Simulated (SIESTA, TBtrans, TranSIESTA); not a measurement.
# 9 atomic layers of AlAs(001), As-terminated, between Au(100) leads (relaxed at zero bias, lead layers held): electron transport, part 2 of 3

How does 9 atomic layers of AlAs(001), As-terminated, between Au(100) leads (relaxed at zero bias, lead layers held) carry current as the voltage rises? The current runs along the third cell vector; the first and last atoms are layers of the leads.

SIESTA 5.4.2, TranSIESTA 5.4.2 and TBtrans 5.4.2; PBE, numerical atomic orbitals (SZP), PseudoDojo norm-conserving files converted to PSML; Green functions with half-infinite leads (the session's first sound run).

So far, conductance (G₀): step 5 (T(E) at 0 V, case first run) 0.0193. Also open channels of the lead: step 5 1.87.

## 6. Self-consistent junction under bias, bias 0.2 V

This step: PBE, numerical atomic orbitals (SZP), PseudoDojo norm-conserving files converted to PSML; open system by non-equilibrium Green functions (TranSIESTA 5.4.2).

The lower lead's level is set to +0.1 eV and the upper one's to -0.1 eV. The run starts from the density of the voltage before, since a large jump in bias often fails to converge.

Contents of DEV.fdf:

```
SystemLabel DEV
NumberOfAtoms 35
NumberOfSpecies 3
%block ChemicalSpeciesLabel
  1 79 Au
  2 33 As
  3 13 Al
%endblock ChemicalSpeciesLabel
LatticeConstant 1.0 Ang
%block LatticeVectors
  4.170000 0.000000 0.000000
  0.000000 4.170000 0.000000
  0.000000 0.000000 39.384954
%endblock LatticeVectors
AtomicCoordinatesFormat Ang
%block AtomicCoordinatesAndAtomicSpecies
  0.000000 0.000000 1.042500 1
  2.085000 2.085000 1.042500 1
  2.085000 0.000000 3.127500 1
  0.000000 2.085000 3.127500 1
  0.000000 0.000000 5.212500 1
  2.085000 2.085000 5.212500 1
  2.085000 0.000000 7.297500 1
  0.000000 2.085000 7.297500 1
  0.000000 0.000000 9.344713 1
  2.085000 2.085000 9.312136 1
  2.085000 -0.000000 11.274263 1
  -0.000000 2.085000 11.512539 1
  0.000000 0.000000 13.144156 2
  2.085000 -0.000000 14.495861 3
  2.085001 2.084999 15.870518 2
  0.000000 2.085000 17.261350 3
  0.000000 0.000000 18.649877 2
  2.085000 0.000000 20.039005 3
  2.085000 2.085000 21.430890 2
  0.000000 2.085000 22.807973 3
  -0.000000 0.000000 24.164821 2
  2.085000 -0.000000 25.798766 1
  0.000000 2.085000 26.044475 1
  -0.000000 0.000000 27.984976 1
  2.085000 2.085000 28.004647 1
  2.085000 -0.000000 30.044117 1
  -0.000000 2.085000 30.039044 1
  0.000000 0.000000 32.087454 1
  2.085000 2.085000 32.087454 1
  2.085000 0.000000 34.172454 1
  0.000000 2.085000 34.172454 1
  0.000000 0.000000 36.257454 1
  2.085000 2.085000 36.257454 1
  2.085000 0.000000 38.342454 1
  0.000000 2.085000 38.342454 1
%endblock AtomicCoordinatesAndAtomicSpecies
XC.Functional GGA
XC.Authors PBE
PAO.BasisSize SZP
PAO.EnergyShift 0.01 Ry
PAO.SplitNorm 0.15
Mesh.Cutoff 300 Ry
ElectronicTemperature 300 K
Spin non-polarized
MaxSCFIterations 120
SCF.MustConverge true
SCF.DM.Tolerance 0.002
SCF.H.Tolerance 0.03 eV
TS.SCF.DM.Tolerance 0.0001
TS.SCF.H.Tolerance 3.675e-04 Ry
SCF.Mixer.Method Pulay
SCF.Mixer.Weight 0.05
SCF.Mixer.History 4
WriteMullikenPop 1
%block kgrid.MonkhorstPack
  6 0 0 0.0
  0 6 0 0.0
  0 0 2 0.0
%endblock kgrid.MonkhorstPack
%block TS.Elecs
  Left
  Right
%endblock TS.Elecs
%block TS.Elec.Left
  HS ELEC.TSHS
  DM-init bulk
  chemical-potential Left
  semi-inf-direction -A3
  electrode-position 1
  bulk true
  Eta 0.0001 eV
  Out-of-core true
  tbt.Out-of-core false
%endblock TS.Elec.Left
%block TS.Elec.Right
  HS ELEC.TSHS
  DM-init bulk
  chemical-potential Right
  semi-inf-direction +A3
  electrode-position end -1
  bulk true
  Eta 0.0001 eV
  Out-of-core true
  tbt.Out-of-core false
%endblock TS.Elec.Right
%block TS.ChemPots
  Left
  Right
%endblock TS.ChemPots
%block TS.ChemPot.Left
  mu V/2
  contour.eq
    begin
      C-Left
      T-Left
    end
%endblock TS.ChemPot.Left
%block TS.Contour.C-Left
  part circle
  from -130.0 eV + V/2 to -10 kT + V/2
  points 40
  method g-legendre
%endblock TS.Contour.C-Left
%block TS.Contour.T-Left
  part tail
  from prev to inf
  points 10
  method g-fermi
%endblock TS.Contour.T-Left
%block TS.ChemPot.Right
  mu -V/2
  contour.eq
    begin
      C-Right
      T-Right
    end
%endblock TS.ChemPot.Right
%block TS.Contour.C-Right
  part circle
  from -130.0 eV - V/2 to -10 kT - V/2
  points 40
  method g-legendre
%endblock TS.Contour.C-Right
%block TS.Contour.T-Right
  part tail
  from prev to inf
  points 10
  method g-fermi
%endblock TS.Contour.T-Right
TS.Elecs.Neglect.Principal true
TS.Contours.Eq.Pole 2.5 eV
%block TS.Contours.nEq
  neq
%endblock TS.Contours.nEq
%block TS.Contour.nEq.neq
  part line
  from -|V|/2 - 5 kT to |V|/2 + 5 kT
  delta 0.02 eV
  method mid-rule
%endblock TS.Contour.nEq.neq
Diag.ParallelOverK true
SaveElectrostaticPotential true
DM.UseSaveDM true
SolutionMethod transiesta
TS.Voltage 0.2 eV
TS.SCF.dQ.Converge false
TS.Contours.nEq.Eta 0.005 eV
```

Command:

```bash
> OMP_NUM_THREADS=1 mpirun -n 4 siesta DEV.fdf > main.scf0.2.out
```

Wall time 2.5 min (4 MPI ranks of Arm Neoverse V2, shared host); peak memory 1.2 GiB.

Electrostatic, planar mean. Potential energy less that at 0 V, bias 0.2 V against z:

z (Å), potential energy less that at 0 V, bias 0.2 V (eV) and a bar from the least value:
```
        0      0.100 ##############################
        1      0.100 ##############################
        2      0.100 ##############################
        3      0.100 ##############################
        4      0.100 ##############################
        5      0.101 ##############################
        6      0.101 ##############################
        7      0.101 ##############################
        8      0.100 ##############################
        9      0.099 ##############################
       10      0.099 ##############################
       11      0.097 #############################
       12      0.093 #############################
       13      0.087 ############################
       14      0.079 ###########################
       15      0.065 #########################
       16      0.051 #######################
       17      0.032 ####################
       18      0.009 ################
       19     -0.008 ##############
       20     -0.028 ###########
       21     -0.049 ########
       22     -0.063 ######
       23     -0.078 ###
       24     -0.088 ##
       25     -0.095 #
       26     -0.098 
       27     -0.101 
       28     -0.100 
       29     -0.100 
       30     -0.101 
       31     -0.101 
       32     -0.101 
       33     -0.101 
       34     -0.101 
       35     -0.101 
       36     -0.101 
       37     -0.101 
       38     -0.101 
       39     -0.100
```

The open region is not held to a fixed charge; it ends 0.032 electron over neutrality, which can shift levels. Between means over 1.5 Å inside either lead (below z = 11.5 and above 28.0 Å) the potential energy changes by 99.0 % of the bias.

## 7. Transmission and current under bias, bias 0.2 V

This step: PBE, numerical atomic orbitals (SZP), PseudoDojo norm-conserving files converted to PSML; open system by non-equilibrium Green functions (TBtrans 5.4.2).

The transmission is formed anew from the Hamiltonian under bias, and the current is its integral weighted by the difference of the leads' Fermi functions.

Contents of TBT.fdf:

```
TS.Voltage 0.2 eV
%block TBT.k
  12 0 0 0.0
  0 12 0 0.0
  0 0 1 0.0
%endblock TBT.k
%block TBT.Contour.line
  from -1.02 eV to 1.02 eV
  delta 0.04 eV
  method mid-rule
%endblock TBT.Contour.line
TBT.T.Bulk true
TBT.DOS.Gf true
TBT.T.Eig 0
TBT.Elecs.Eta 0.0001 eV
%include DEV.fdf
```

Command:

```bash
> OMP_NUM_THREADS=1 mpirun -n 4 tbtrans TBT.fdf > main.tbt0.2.out
```

Elapsed: 1.9 min, on 4 MPI ranks; peak memory 0.2 GiB.

This step gave:

| Property | Result |
| --- | --- |
| transmission at the Fermi level | 0.02529 |
| current | 3.38e-7 A, both spins |

One spin; bias 0.2 V. The transmission by energy, zero at the mean Fermi level:

```tsv
energy (eV)	transmission
-1.000	0.0533
-0.920	0.0403
-0.800	0.0261
-0.720	0.0210
-0.600	0.0234
-0.520	0.0284
-0.480	0.0315
-0.440	0.0267
-0.320	0.0334
-0.240	0.0252
-0.200	0.0390
-0.160	0.0326
-0.040	0.0209
0.000	0.0253
0.040	0.0194
0.160	0.0289
0.240	0.0250
0.320	0.0262
0.360	0.0345
0.440	0.0276
0.520	0.0291
0.600	0.0339
0.720	0.0485
0.800	0.0668
0.920	0.0847
0.960	0.0973
1.000	0.0902
```

The current is 0.338 μA for both spins, so I/V is 0.0218 G0. TBtrans prints one spin, half of that. By hand: Landauer's sum over the window from -0.1 to 0.1 eV: T at five even points is 0.0205, 0.0204, 0.0253, 0.0193, 0.0224, Simpson's rule gives a mean of 0.0210, and I ≈ 77.48 µS × 0.0210 × 0.2 V = 0.326 μA, with sharp Fermi edges.

## 8. Self-consistent junction under bias, bias 0.4 V

This step: PBE, numerical atomic orbitals (SZP), PseudoDojo norm-conserving files converted to PSML; open system by non-equilibrium Green functions (TranSIESTA 5.4.2).

The bias moves on to 0.4 V from the last converged density.

Edit DEV.fdf of step 6 so:

```diff
@@ -160,3 +160,3 @@
 SolutionMethod transiesta
-TS.Voltage 0.2 eV
+TS.Voltage 0.4 eV
 TS.SCF.dQ.Converge false
```

Command:

```bash
> OMP_NUM_THREADS=1 mpirun -n 4 siesta DEV.fdf > main.scf0.4.out
```

Run time: 2.3 min. Hardware: 4 MPI ranks; peak memory 1.2 GiB.

Electrostatic, planar mean. Table of potential energy less that at 0 V, bias 0.4 V by z:

```tsv
z (Å)	potential energy less that at 0 V, bias 0.4 V (eV)
0	0.200
2	0.201
4	0.201
6	0.202
8	0.202
10	0.196
12	0.185
14	0.158
16	0.0985
18	0.0191
20	-0.0531
22	-0.124
24	-0.174
26	-0.191
28	-0.196
30	-0.200
32	-0.201
34	-0.201
36	-0.201
38	-0.201
```

The open region is not held to a fixed charge; it ends 0.032 electron over neutrality, which can shift levels. Between means over 1.5 Å inside either lead (below z = 11.5 and above 28.0 Å) the potential energy changes by 97.7 % of the bias.

## 9. Transmission and current under bias, bias 0.4 V

This step: PBE, numerical atomic orbitals (SZP), PseudoDojo norm-conserving files converted to PSML; open system by non-equilibrium Green functions (TBtrans 5.4.2).

Edit TBT.fdf of step 7 so:

```diff
@@ -1,2 +1,2 @@
-TS.Voltage 0.2 eV
+TS.Voltage 0.4 eV
 %block TBT.k
```

Command:

```bash
> OMP_NUM_THREADS=1 mpirun -n 4 tbtrans TBT.fdf > main.tbt0.4.out
```

Wall time 2 min (4 MPI ranks); peak memory 0.2 GiB.

One spin; bias 0.4 V. The transmission by energy, zero at the mean Fermi level:

```tsv
energy (eV)	transmission
-1.000	0.0552
-0.920	0.0373
-0.800	0.0257
-0.720	0.0247
-0.600	0.0331
-0.520	0.0320
-0.480	0.0371
-0.440	0.0228
-0.320	0.0190
-0.240	0.0305
-0.160	0.0228
-0.120	0.0449
-0.040	0.0212
0.000	0.0209
0.040	0.0255
0.120	0.0271
0.160	0.0225
0.240	0.0277
0.320	0.0225
0.440	0.0357
0.520	0.0328
0.600	0.0372
0.720	0.0527
0.800	0.0633
0.920	0.0778
1.000	0.0850
```

The current is 0.818 μA for both spins, so I/V is 0.0264 G0. TBtrans prints one spin, half of that.

## 10. The open system under bias, bias 0.6 V

This step: PBE, numerical atomic orbitals (SZP), PseudoDojo norm-conserving files converted to PSML; open system by non-equilibrium Green functions (TranSIESTA 5.4.2).

The bias moves on to 0.6 V from the last converged density.

Edit DEV.fdf of step 8 so:

```diff
@@ -160,3 +160,3 @@
 SolutionMethod transiesta
-TS.Voltage 0.4 eV
+TS.Voltage 0.6 eV
 TS.SCF.dQ.Converge false
```

Command:

```bash
> OMP_NUM_THREADS=1 mpirun -n 4 siesta DEV.fdf > main.scf0.6.out
```

Wall time 3.2 min (4 MPI ranks); peak memory 1.2 GiB.

Electrostatic, planar mean. Table of potential energy less that at 0 V, bias 0.6 V by z:

```tsv
z (Å)	potential energy less that at 0 V, bias 0.6 V (eV)
0	0.300
2	0.300
4	0.301
6	0.301
8	0.300
10	0.296
12	0.280
14	0.238
16	0.148
18	0.0292
20	-0.0783
22	-0.184
24	-0.261
26	-0.290
28	-0.297
30	-0.300
32	-0.300
34	-0.301
36	-0.301
38	-0.301
```

The open region is not held to a fixed charge; it ends 0.032 electron over neutrality, which can shift levels. Between means over 1.5 Å inside either lead (below z = 11.5 and above 28.0 Å) the potential energy changes by 98.5 % of the bias.

## 11. Transmission and current under bias, bias 0.6 V

This step: PBE, numerical atomic orbitals (SZP), PseudoDojo norm-conserving files converted to PSML; open system by non-equilibrium Green functions (TBtrans 5.4.2).

Edit TBT.fdf of step 9 so:

```diff
@@ -1,2 +1,2 @@
-TS.Voltage 0.4 eV
+TS.Voltage 0.6 eV
 %block TBT.k
```

Command:

```bash
> OMP_NUM_THREADS=1 mpirun -n 4 tbtrans TBT.fdf > main.tbt0.6.out
```

The job ended after 1.8 min (4 MPI ranks; peak memory 0.19 GiB).

One spin; bias 0.6 V. Transmission against energy, zero at the mean Fermi level:

energy (eV), transmission and a bar from the least value:
```
   -1.000     0.0612 #######################
   -0.920     0.0358 ##########
   -0.880     0.0290 ######
   -0.800     0.0262 #####
   -0.720     0.0342 #########
   -0.640     0.0428 ##############
   -0.600     0.0402 ############
   -0.560     0.0497 #################
   -0.520     0.0304 #######
   -0.440     0.0237 ####
   -0.360     0.0311 #######
   -0.320     0.0188 #
   -0.240     0.0169 
   -0.160     0.0335 #########
   -0.120     0.0233 ###
   -0.040     0.0475 ################
    0.000     0.0294 #######
    0.040     0.0273 #####
    0.120     0.0214 ##
    0.160     0.0277 ######
    0.240     0.0206 ##
    0.320     0.0270 #####
    0.360     0.0254 ####
    0.440     0.0303 #######
    0.520     0.0399 ############
    0.600     0.0449 ###############
    0.640     0.0478 ################
    0.720     0.0555 ####################
    0.800     0.0570 #####################
    0.880     0.0627 ########################
    0.920     0.0663 ##########################
    1.000     0.0743 ##############################
```

The current is 1.18 μA for both spins, so I/V is 0.0255 G0. TBtrans prints one spin, half of that.

## 12. The open system under bias, bias 0.8 V

This step: PBE, numerical atomic orbitals (SZP), PseudoDojo norm-conserving files converted to PSML; open system by non-equilibrium Green functions (TranSIESTA 5.4.2).

The bias moves on to 0.8 V from the last converged density.

Edit DEV.fdf of step 10 so:

```diff
@@ -160,3 +160,3 @@
 SolutionMethod transiesta
-TS.Voltage 0.6 eV
+TS.Voltage 0.8 eV
 TS.SCF.dQ.Converge false
```

Command:

```bash
> OMP_NUM_THREADS=1 mpirun -n 4 siesta DEV.fdf > main.scf0.8.out
```

Wall time 2.7 min (4 MPI ranks); peak memory 1.2 GiB.

Electrostatic, planar mean. Table of potential energy less that at 0 V, bias 0.8 V by z:

```tsv
z (Å)	potential energy less that at 0 V, bias 0.8 V (eV)
0	0.400
1	0.400
2	0.400
3	0.400
4	0.400
5	0.401
6	0.401
7	0.401
8	0.400
9	0.395
10	0.393
11	0.388
12	0.373
13	0.355
14	0.320
15	0.256
16	0.199
17	0.129
18	0.0418
19	-0.0239
20	-0.0995
21	-0.179
22	-0.238
23	-0.299
24	-0.342
25	-0.368
26	-0.383
27	-0.393
28	-0.394
29	-0.396
30	-0.398
31	-0.397
32	-0.398
33	-0.399
34	-0.400
35	-0.401
36	-0.401
37	-0.401
38	-0.402
39	-0.402
```

The open region is not held to a fixed charge; it ends 0.032 electron over neutrality, which can shift levels. Between means over 1.5 Å inside either lead (below z = 11.5 and above 28.0 Å) the potential energy changes by 98.1 % of the bias.

## 13. Side by side

The series side by side:

```tsv
bias (V)	excess charge of the open region (e)
0.2	0.0318
0.4	0.032
0.6	0.032
0.8	0.0321
```

The runs together. Table of potential energy less that at 0 V by z:

```tsv
z (Å)	0.2 (eV)	0.4 (eV)	0.6 (eV)	0.8 (eV)
0	0.1	0.200	0.300	0.400
2	0.100	0.201	0.300	0.400
4	0.100	0.201	0.301	0.400
6	0.101	0.202	0.301	0.401
8	0.100	0.202	0.300	0.400
10	0.0991	0.196	0.296	0.393
12	0.0925	0.185	0.280	0.373
14	0.0787	0.158	0.238	0.320
16	0.0509	0.0985	0.148	0.199
18	0.00872	0.0191	0.0292	0.0418
20	-0.0282	-0.0531	-0.0783	-0.0995
22	-0.0630	-0.124	-0.184	-0.238
24	-0.0883	-0.174	-0.261	-0.342
26	-0.0982	-0.191	-0.290	-0.383
28	-0.100	-0.196	-0.297	-0.394
30	-0.101	-0.200	-0.300	-0.398
32	-0.101	-0.201	-0.300	-0.398
34	-0.101	-0.201	-0.301	-0.400
36	-0.101	-0.201	-0.301	-0.401
38	-0.101	-0.201	-0.301	-0.402
```

## 14. Transmission and current under bias, bias 0.8 V

This step: PBE, numerical atomic orbitals (SZP), PseudoDojo norm-conserving files converted to PSML; open system by non-equilibrium Green functions (TBtrans 5.4.2).

Edit TBT.fdf of step 11 so:

```diff
@@ -1,2 +1,2 @@
-TS.Voltage 0.6 eV
+TS.Voltage 0.8 eV
 %block TBT.k
```

Command:

```bash
> OMP_NUM_THREADS=1 mpirun -n 4 tbtrans TBT.fdf > main.tbt0.8.out
```

Wall time 1.8 min (4 MPI ranks); peak memory 0.19 GiB.

One spin; bias 0.8 V. The transmission by energy, zero at the mean Fermi level:

energy (eV), transmission and a bar from the least value:
```
   -1.000     0.0674 ############################
   -0.920     0.0377 ##########
   -0.800     0.0322 #######
   -0.720     0.0418 #############
   -0.640     0.0602 ########################
   -0.600     0.0427 #############
   -0.520     0.0319 #######
   -0.440     0.0471 ################
   -0.320     0.0201 
   -0.240     0.0211 #
   -0.160     0.0224 #
   -0.040     0.0287 #####
    0.000     0.0242 ##
    0.040     0.0429 #############
    0.160     0.0206 
    0.240     0.0333 ########
    0.320     0.0230 ##
    0.440     0.0322 #######
    0.520     0.0377 ##########
    0.600     0.0506 ##################
    0.640     0.0676 ############################
    0.720     0.0570 ######################
    0.800     0.0537 ####################
    0.920     0.0606 ########################
    0.960     0.0709 ##############################
    1.000     0.0646 ##########################
```

The current is 1.60 μA for both spins, so I/V is 0.0259 G0. TBtrans prints one spin, half of that.

## 15. Comparing the runs

The series side by side:

```tsv
bias (V)	current (A, both spins)
0.2	3.38e-7
0.4	8.18e-7
0.6	1.18e-6
0.8	1.60e-6
```

The runs together. Transmission against energy, zero at the mean Fermi level:

```tsv
energy (eV)	0.2	0.4	0.6	0.8
-1.000	0.0533	0.0552	0.0612	0.0674
-0.920	0.0403	0.0373	0.0358	0.0377
-0.840	0.0307	0.0273	0.0263	0.0308
-0.760	0.0224	0.0250	0.0277	0.0368
-0.680	0.0211	0.0254	0.0414	0.0451
-0.600	0.0234	0.0331	0.0402	0.0427
-0.520	0.0284	0.0320	0.0304	0.0319
-0.480	0.0315	0.0371	0.0259	0.0388
-0.440	0.0267	0.0228	0.0237	0.0471
-0.360	0.0251	0.0191	0.0311	0.0246
-0.320	0.0334	0.0190	0.0188	0.0201
-0.280	0.0260	0.0227	0.0168	0.0252
-0.200	0.0390	0.0227	0.0236	0.0185
-0.120	0.0219	0.0449	0.0233	0.0230
-0.040	0.0209	0.0212	0.0475	0.0287
0.000	0.0253	0.0209	0.0294	0.0242
0.040	0.0194	0.0255	0.0273	0.0429
0.120	0.0258	0.0271	0.0214	0.0212
0.200	0.0297	0.0212	0.0207	0.0209
0.280	0.0301	0.0231	0.0210	0.0225
0.360	0.0345	0.0289	0.0254	0.0241
0.440	0.0276	0.0357	0.0303	0.0322
0.520	0.0291	0.0328	0.0399	0.0377
0.600	0.0339	0.0372	0.0449	0.0506
0.680	0.0423	0.0467	0.0518	0.0572
0.760	0.0568	0.0597	0.0604	0.0562
0.840	0.0684	0.0626	0.0584	0.0561
0.920	0.0847	0.0778	0.0663	0.0606
0.960	0.0973	0.0834	0.0739	0.0709
1.000	0.0902	0.0850	0.0743	0.0646
```

## 16. Current against voltage, case first run

This step: PBE, numerical atomic orbitals (SZP), PseudoDojo norm-conserving files converted to PSML; open system by non-equilibrium Green functions (SIESTA post-processed).

The currents of all voltages are gathered, beside the estimate that a fixed zero-bias T(E) would give.

Table of current through one cell, both spins by bias:

```tsv
bias (V)	self-consistent (μA)	from the zero-bias transmission (μA)
0.000	0	0
0.200	0.338	0.324
0.400	0.818	0.730
0.600	1.18	1.24
0.800	1.60	1.72
```

(Continued in part 3 of 3.)

[Logs are printed without paths, hosts, clocks, repeated set-up lines and the standing remarks that a program may print on its own settings, such as how far it seeks lower states.]

[Hosts, paths, dates, database ids (printed as entryN), source tags and the programs' standing remarks are cut or masked in the printed files.]
